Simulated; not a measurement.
# 2H-VSSe monolayer: dipole of the cell against applied field, fitted and tested on a withheld row

System: 2H-VSSe monolayer, 1 Se, 1 V and 1 S in the cell. Cell as run: a = 3.219, b = 3.219, c = 21.086 Å, angles 90.0, 90.0, 120.0°, 3 atoms. From the study “2H-VSSe monolayer in a perpendicular field”.

Method: plane-wave DFT, PBE-D3(BJ), built-in PAW; response to a field along the normal, atoms held. The program's warnings: xc potential rough in thin density. There is no gap over 0.03 eV, with or without the field. For an open d or f shell that can be the fault of a semilocal functional without a Hubbard term. Spin-orbit coupling is left out.

Computed values, one withheld:

```
applied field (V/Å)  dipole of the cell (e·Å)
               -0.2                   -0.0732
               -0.1                         ?
                  0                   -0.0207
                0.1                    0.0056
                0.2                    0.0319
               0.35                    0.0713
```

Q: What dipole of the cell should the row at applied field = -0.1 V/Å hold? Fit a suitable law to the other rows.

**Law.** In a weak field the induced dipole is proportional to the field, so the points should lie on a straight line whose intercept is the permanent dipole. In symbols, p = c0 + c1 F, with dipole of the cell in e·Å.

**Fit.** Least squares on 5 rows: the means are 0.09 for F and 0.00298 for the value; the sums about the means are Sxx = 0.172 and Sxy = 0.045194. So c1 = Sxy/Sxx = 0.262756 and c0 = 0.00298 − c1 × 0.09 = -0.020668.

| applied field (V/Å) | computed | fit | computed − fit |
| --- | --- | --- | --- |
| -0.2 | -0.0732 | -0.07322 | 0.00002 |
| 0 | -0.0207 | -0.02067 | -0.00003 |
| 0.1 | 0.0056 | 0.00561 | -0.00001 |
| 0.2 | 0.0319 | 0.03188 | 0.00002 |
| 0.35 | 0.0713 | 0.07130 | 0.00000 |

The slope, 0.263 e Å²/V, is the response of the cell; times 14.40 eV Å it is a polarisability volume α of 3.78 Å³. Over the cell's area of 8.973 Å², 4πα/A = 5.3 Å, which in a slab model is d (1 − 1/ε).

**Prediction.** At applied field = -0.1 V/Å the law predicts -0.04694 e·Å. The computed value is -0.0470 e·Å, within one unit of its last digit of the prediction. The row lies between fitted rows, so this is an interpolation. The miss is of the size of the rounding of the printed values.

Measured cost of this study's runs, whether or not they are used above (PBE-D3(BJ), spin-polarised, VSeS, 3 atoms, k-mesh 18×18×1, cutoff 420 eV), all on 2 threads of AMD EPYC 7B13 (Zen 3), shared host:

| run | runs | wall time |
| --- | --- | --- |
| SCF, bands and DOS | 2 | 33 s each |
| SCF and bands | 4 | 23 s each |

[Logs are printed without paths, hosts, clocks, repeated set-up lines and the standing remarks that a program may print on its own settings, such as how far it seeks lower states.]

[Hosts, paths, dates, database ids (printed as entryN), source tags and the programs' standing remarks are cut or masked in the printed files.]

[Maps of the electrostatic potential energy from the program leave out the sawtooth potential of an applied field or a dipole correction, so their vacuum need not be flat; planar profiles and work functions include it.]
